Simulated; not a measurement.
**Structural relaxation of random alloy of the monoclinic HfO2-TiO2 line, x = 0.1875 (96 atoms)**

Aim: bring random alloy of the monoclinic HfO2-TiO2 line, x = 0.1875 (96 atoms) to a nearby minimum of the energy and see what moves.

Main program and level: unnamed code; Kohn-Sham DFT, PBE, PAW (set soft_2), plane waves.

## Step 1: The structure

The cell holds 96 atoms: 26 Hf, 6 Ti and 64 O. Its edges and angles: a = 10.183 Å, b = 10.282 Å, c = 10.540 Å, α = 90.0°, β = 99.6°, γ = 90.0°. It derives from HfO2 (monoclinic HfO2-TiO2) and TiO2, repeated 2×2×2. Monoclinic HfO2-TiO2: 96 atoms, 6 of 32 Hf sites given to Ti at random, cell and internal coordinates interpolated linearly between the end members (Vegard's rule); not relaxed, displaced by a Gaussian of 0.02 Å. Lattice constants are starting values near those of PBE.

Limits known from the start: The host structure and its lattice constant were typed by rule, without a check against the phase diagram. No spin–orbit coupling is included, so levels derived from the heavy atoms are approximate.

## Step 2: Single point at the start

The forces at the start show how far the geometry lies from a minimum of this functional.

input.yaml reads:

```yaml
crystal:
  lattice:
    - [10.18337, 0.0, 0.0]
    - [0.0, 10.28243, 0.0]
    - [-1.75774, 0.0, 10.39238]
  atoms:
    - { symbol: Hf, position: [0.14076, 0.01866, 0.10298] }
    - { symbol: Hf, position: [0.35938, 0.27153, 0.14157] }
    - { symbol: Ti, position: [0.36578, 0.47867, 0.39661] }
    - { symbol: Hf, position: [0.13658, 0.23299, 0.35004] }
    - { symbol: O, position: [0.03674, 0.16525, 0.17568] }
    - { symbol: O, position: [0.46055, 0.41566, 0.07481] }
    - { symbol: O, position: [0.46272, 0.33513, 0.32438] }
    - { symbol: O, position: [0.03942, 0.08575, 0.42447] }
    - { symbol: O, position: [0.22623, 0.37767, 0.23976] }
    - { symbol: O, position: [0.27384, 0.12848, 0.01102] }
    - { symbol: O, position: [0.27391, 0.12023, 0.25868] }
    - { symbol: O, position: [0.22284, 0.36969, 0.48998] }
    - { symbol: Hf, position: [0.13611, 0.02031, 0.60719] }
    - { symbol: Ti, position: [0.36341, 0.26948, 0.64429] }
    - { symbol: Hf, position: [0.3608, 0.48344, 0.8961] }
    - { symbol: Hf, position: [0.1372, 0.23052, 0.85804] }
    - { symbol: O, position: [0.03734, 0.1672, 0.67408] }
    - { symbol: O, position: [0.46219, 0.41378, 0.57583] }
    - { symbol: O, position: [0.46287, 0.33514, 0.82811] }
    - { symbol: O, position: [0.03912, 0.08456, 0.9252] }
    - { symbol: O, position: [0.22319, 0.38144, 0.74099] }
    - { symbol: O, position: [0.27489, 0.12995, 0.50985] }
    - { symbol: O, position: [0.27845, 0.12396, 0.76421] }
    - { symbol: O, position: [0.22159, 0.36819, 0.98903] }
    - { symbol: Hf, position: [0.13817, 0.52155, 0.10461] }
    - { symbol: Hf, position: [0.35855, 0.76925, 0.14759] }
    - { symbol: Ti, position: [0.36263, 0.98163, 0.39557] }
    - { symbol: Hf, position: [0.13749, 0.73051, 0.35479] }
    - { symbol: O, position: [0.03717, 0.66623, 0.17221] }
    - { symbol: O, position: [0.46412, 0.91624, 0.07867] }
    - { symbol: O, position: [0.46523, 0.83436, 0.32578] }
    - { symbol: O, position: [0.03577, 0.58482, 0.42365] }
    - { symbol: O, position: [0.22362, 0.87908, 0.23881] }
    - { symbol: O, position: [0.27728, 0.62813, 0.01236] }
    - { symbol: O, position: [0.27593, 0.62215, 0.25789] }
    - { symbol: O, position: [0.22452, 0.87244, 0.48816] }
    - { symbol: Hf, position: [0.13677, 0.51991, 0.60136] }
    - { symbol: Hf, position: [0.36258, 0.7715, 0.64435] }
    - { symbol: Hf, position: [0.36293, 0.9776, 0.89593] }
    - { symbol: Ti, position: [0.13471, 0.73233, 0.85479] }
    - { symbol: O, position: [0.03737, 0.66449, 0.67595] }
    - { symbol: O, position: [0.46727, 0.91239, 0.57888] }
    - { symbol: O, position: [0.4658, 0.83466, 0.82419] }
    - { symbol: O, position: [0.03849, 0.58365, 0.92234] }
    - { symbol: O, position: [0.22235, 0.88007, 0.74153] }
    - { symbol: O, position: [0.2739, 0.63001, 0.5078] }
    - { symbol: O, position: [0.27701, 0.62109, 0.75964] }
    - { symbol: O, position: [0.22455, 0.87269, 0.99144] }
    - { symbol: Hf, position: [0.63882, 0.02012, 0.10415] }
    - { symbol: Hf, position: [0.86369, 0.2703, 0.14731] }
    - { symbol: Hf, position: [0.86199, 0.47541, 0.398] }
    - { symbol: Ti, position: [0.64201, 0.23101, 0.35381] }
    - { symbol: O, position: [0.53674, 0.16577, 0.17353] }
    - { symbol: O, position: [0.96047, 0.41499, 0.07458] }
    - { symbol: O, position: [0.96365, 0.33342, 0.32745] }
    - { symbol: O, position: [0.53673, 0.08592, 0.42391] }
    - { symbol: O, position: [0.72859, 0.37531, 0.23876] }
    - { symbol: O, position: [0.77719, 0.13392, 0.00952] }
    - { symbol: O, position: [0.77603, 0.12056, 0.26256] }
    - { symbol: O, position: [0.72383, 0.37232, 0.48938] }
    - { symbol: Ti, position: [0.63542, 0.02046, 0.60497] }
    - { symbol: Hf, position: [0.86458, 0.26964, 0.64481] }
    - { symbol: Hf, position: [0.86345, 0.48062, 0.89654] }
    - { symbol: Hf, position: [0.63773, 0.23241, 0.85471] }
    - { symbol: O, position: [0.54096, 0.16816, 0.67477] }
    - { symbol: O, position: [0.95994, 0.41717, 0.57731] }
    - { symbol: O, position: [0.96446, 0.33603, 0.82573] }
    - { symbol: O, position: [0.53927, 0.08291, 0.92726] }
    - { symbol: O, position: [0.72134, 0.37558, 0.73682] }
    - { symbol: O, position: [0.7744, 0.12682, 0.51376] }
    - { symbol: O, position: [0.77523, 0.11839, 0.76214] }
    - { symbol: O, position: [0.72364, 0.36859, 0.99169] }
    - { symbol: Hf, position: [0.63944, 0.519, 0.10671] }
    - { symbol: Hf, position: [0.86267, 0.773, 0.14697] }
    - { symbol: Hf, position: [0.86491, 0.98036, 0.39365] }
    - { symbol: Hf, position: [0.64249, 0.72909, 0.35362] }
    - { symbol: O, position: [0.53571, 0.6656, 0.17397] }
    - { symbol: O, position: [0.96399, 0.91729, 0.07995] }
    [... 12 atom lines left out ...]
    - { symbol: O, position: [0.96489, 0.837, 0.82796] }
    - { symbol: O, position: [0.53845, 0.58229, 0.92183] }
    - { symbol: O, position: [0.72159, 0.8814, 0.73951] }
    - { symbol: O, position: [0.7781, 0.62748, 0.50916] }
    - { symbol: O, position: [0.77571, 0.62279, 0.76012] }
    - { symbol: O, position: [0.72497, 0.87103, 0.99034] }
kpoints:
  mp_grid: { grid: [2, 2, 2] }
hamiltonian:
  xc: pbe
scf:
  occupations: { method: fermi_dirac, width: 0.025 }
output:
  forces: true
```

Command:

```
$ dft run input.yaml --threads 6 --pin off --max-ram 102400MiB --backend cuda --events-out ev --progress --plain --runs-dir out
```

Numbers of over 12 decimals in the logs are rounded to 6 here.

The program printed:

```text
Engine: dft, x86_64-unknown-linux-gnu
Pseudopotentials: kind: paw
Pseudopotential: Hf, paw, valence charge 26, recommended cutoff 420 eV (normal), Hf.paw
Pseudopotential: Ti, paw, valence charge 12, recommended cutoff 420 eV (normal), Ti.paw
Pseudopotential: O, paw, valence charge 6, recommended cutoff 420 eV (normal), O.paw
[... 5 lines on functional and potentials left out ...]
concurrent solve slots: 4 of 6 are kept, ahead of what memory takes: no pass of the eigensolver takes more rounds on 4
device memory: the entry about to start is reckoned to put 18.1 GiB on a device that reports 71.9 GiB free
GPU FFT provider: cuFFT
GPU libraries: cuBLAS 13.8.2, cuFFT 12.4.0, cuSOLVER 12.3.4
Crystal: 96 atoms, lattice volume = 1088.184 Å³
Basis set: ecut = 420 eV, 21293 PW (Γ), exchange–correlation on 144×144×144 points (8 copies of the dense FFT grid, shifted against one another)
Bands: 662, of which v1, the nominal top of the filled ones, is band 566 counted from 1 (565 counted from 0)
Symmetry: 1 space group operations
Space group: P1 (ITA 1), of the structure as read, at distance tolerance 1.0e-4 Å
k-points: 8
[... 7 lines on functional and potentials left out ...]
Initial density: superposition of atomic densities (neutral atoms: chi_scale 0, normalization atom), corrected by the library's trained network
Initial wavefunctions: pseudopotential atomic-orbital guess
GPU buffer pool allocated for 373248 grid points (all kernels)
GPU transforms: local potential and band sums: pruned to the plane-wave sphere, on 72×72×72
Functional: x = pbe(κ = 0.804, μ = 0.219515), c = pbe(β = 0.066725)
SCF iter   1: F=—  HF=-460230.361991 eV  |F-HF|=—  |Δ(HF+E_count)|=         —  Δρ=4.85e-3  dr2=4.38e-1  ethr=1.77e-3  ⟨swp⟩=4.8  Hψ=15984  notcnv=0  defer=552
preconditioner: auto → Resta (q_TF=auto, 2.746 Å⁻¹)  ε∞=5.7  [insulator: Δε(μ)=2.256 eV  Ē_g=16.942 eV  σ=0.025 eV  W_gap=1.00  n_scr=390 (ndim 8)  ℏωp=36.8 eV  f_vac=0.070  D(μ)=0.00/eV (n_scr^D=0)  ε∞_Penn≈5.7]
SCF iter   2: F=—  HF=-460230.298632 eV  |F-HF|=—  |Δ(HF+E_count)|=   6.34e-2  Δρ=2.51e-3  dr2=6.89e-2  ethr=3.87e-5  ⟨swp⟩=2.9  Hψ=10468  notcnv=0  defer=680
SCF iter   3: F=—  HF=-460230.299416 eV  |F-HF|=—  |Δ(HF+E_count)|=   7.84e-4  Δρ=1.30e-3  dr2=2.57e-2  ethr=6.09e-6  ⟨swp⟩=2.4  Hψ=9027  notcnv=0  defer=632
automatic band count: iteration 3 solves 656 bands in place of 662: the levels show a gap, and the empty bands left out lie too high to hold charge; the band table lists the bands solved (type scf.n_extra_bands for more)
SCF iter   4: F=—  HF=-460230.299511 eV  |F-HF|=—  |Δ(HF+E_count)|=   9.49e-5  Δρ=6.34e-4  dr2=5.91e-3  ethr=2.27e-6  ⟨swp⟩=2.0  Hψ=9024  notcnv=0  defer=632
SCF iter   5: F=—  HF=-460230.289942 eV  |F-HF|=—  |Δ(HF+E_count)|=   9.57e-3  Δρ=2.55e-4  dr2=6.88e-4  ethr=5.22e-7  ⟨swp⟩=2.0  Hψ=8991  notcnv=0  defer=632
SCF iter   6: F=—  HF=-460230.289868 eV  |F-HF|=—  |Δ(HF+E_count)|=   7.37e-5  Δρ=1.23e-4  dr2=1.64e-4  ethr=6.08e-8  ⟨swp⟩=2.0  Hψ=8936  notcnv=0  defer=632
SCF iter   7: F=—  HF=-460230.298898 eV  |F-HF|=—  |Δ(HF+E_count)|=   9.03e-3  Δρ=5.30e-5  dr2=3.30e-5  ethr=1.45e-8  ⟨swp⟩=2.0  Hψ=9544  notcnv=0  defer=632
SCF iter   8: F=—  HF=-460230.298545 eV  |F-HF|=—  |Δ(HF+E_count)|=   3.52e-4  Δρ=2.19e-5  dr2=5.10e-6  ethr=2.91e-9  ⟨swp⟩=2.0  Hψ=8912  notcnv=0  defer=632
SCF iter   9: F=—  HF=-460230.298549 eV  |F-HF|=—  |Δ(HF+E_count)|=   3.80e-6  Δρ=1.68e-5  dr2=3.44e-6  ethr=4.51e-10  ⟨swp⟩=2.0  Hψ=9144  notcnv=0  defer=632
SCF iter  10: F=—  HF=-460230.298549 eV  |F-HF|=—  |Δ(HF+E_count)|=   2.22e-7  Δρ=5.04e-6  dr2=3.27e-7  ethr=3.04e-10  ⟨swp⟩=2.0  Hψ=8912  notcnv=0  defer=632
SCF iter  11: F=-460230.298549 eV  HF=-460230.298549 eV  |F-HF|=1.20e-8  |Δ(HF+E_count)|=   9.19e-8  Δρ=2.71e-6  dr2=8.70e-8  ethr=8.83e-12  ⟨swp⟩=4.0  Hψ=15856  notcnv=0
SCF 1 converged in 11 iterations: F = -460230.298549 eV  dr2 = 8.70e-8
  greatest PAW one-centre occupation: 0.999 electrons in one spin orbital (limit 2), on the Ti atom at site 60 (counted from 0), in its partial waves of l = 0
SCF converged after 11 iterations
Free energy (F): -460230.298549 eV
Harris-Foulkes:  -460230.298549 eV  (|F-HF|=1.20e-8)
Internal energy: -460230.298549 eV  (E = F + TS)
E sigma→0 (E₀):  -460230.298549 eV
Fermi energy:    14.344795 eV
--- Per-component energies (eV) ---
  E_band       = -1303.557177
  E_kinetic    = 23828.380724
  E_local      = -176961.353865  (includes V_loc(G=0)·N_el)
  E_nonlocal   = -29218.295272
  E_hartree    = 80506.788177
  E_xc         = -13126.313443
  E_vxc        = -13703.956431  (∫ρ·V_xc dr)
  E_paw        = -196506.662568  (= ΣΔE_a)
  E_vpaw       = 33737.953096  (= ΣTr[D̂ρ^β])
  E_aug_tail   = 0.159057  (compensation charges beyond the density's cutoff)
  E_ewald      = -148753.001359
  E_smearing   = -0.000000  (= −TS)
  E_closure    = -0.000000  (closes the sum)
  Σ components = -460230.298549   (vs F -460230.298549, Δ=0.00e0)
--- Forces (eV/Å), atoms counted from 1 ---
  atom   1  Hf    -0.11636331     0.37703854     0.77916856
  atom   2  Hf     0.43586307    -0.46578759     0.81104320
  atom   3  Ti     0.60094971    -0.84566517     0.03853747
  atom   4  Hf     1.15258338    -0.68723693     1.16971201
  atom   5  O     -0.30655584    -0.06974226    -0.70477253
  atom   6  O      0.79096743     0.40375083     0.34172997
  atom   7  O      0.66862881     0.55404121     1.17513796
  atom   8  O     -0.88665442    -0.45123184    -0.23719174
  atom   9  O     -0.15245659     0.68920767     0.17234939
  atom  10  O      0.62736522    -0.09311754    -0.01690885
  atom  11  O      0.85557241    -0.84068770     0.95494092
  atom  12  O      0.91626210     0.52869845     0.10513216
  atom  13  Hf     1.09601055     0.62660691    -0.35629348
  atom  14  Ti     0.16627950     0.42306413     0.28979202
[...]
atom  95  O      0.17075314     0.01543384     0.11241825
  atom  96  O     -0.03796602     0.09305249    -0.10877639
  max |Σ_I F_I| component: 6.90e-5 eV/Å
```

It took 5.3 s on 1 × NVIDIA H100 80GB HBM3 with 6 threads of AMD EPYC 7R13 (Zen 3), shared host; peak memory 1.4 GiB; 12 s of CPU time.

Reading the cycles: dr2 is the Hartree energy of the density residual (eV), the measure of convergence; HF is the Harris–Foulkes estimate of the energy, which meets the free energy F at convergence.

That memory is the host's; the program planned up to 18.1 GiB on the GPU.

Read from the output:

```
free energy            : -460230.2985 eV
free energy per atom   : -4794.0656 eV/atom
SCF cycles             : 11
r.m.s. force component : 0.6209 eV/Å
longest force          : 2.537 eV/Å
Fermi energy           : 14.34 eV
```

The r.m.s. force component of 0.62 eV/Å sets the starting point.

Neighbours are counted within 2.82 Å (O-Hf), 2.64 Å (O-Ti).

Length of the force by element and coordination:

| element | coordination | atoms | mean length of the force (eV/Å) | spread | least | most |
| --- | --- | --- | --- | --- | --- | --- |
| Hf | all | 26 | 1.01 | 0.373 | 0.373 | 1.78 |
| O | all | 64 | 0.939 | 0.524 | 0.131 | 2.54 |
| O | 3 | 32 | 1.02 | 0.617 | 0.173 | 2.54 |
| O | 4 | 32 | 0.858 | 0.393 | 0.131 | 1.72 |
| Ti | all | 6 | 1.04 | 0.273 | 0.539 | 1.42 |

[end of part 1 of 4]

[Logs are printed without paths, hosts, clocks, repeated set-up lines and the standing remarks that a program may print on its own settings, such as how far it seeks lower states.]

[Hosts, paths, dates, database ids (printed as entryN), source tags and the programs' standing remarks are cut or masked in the printed files.]
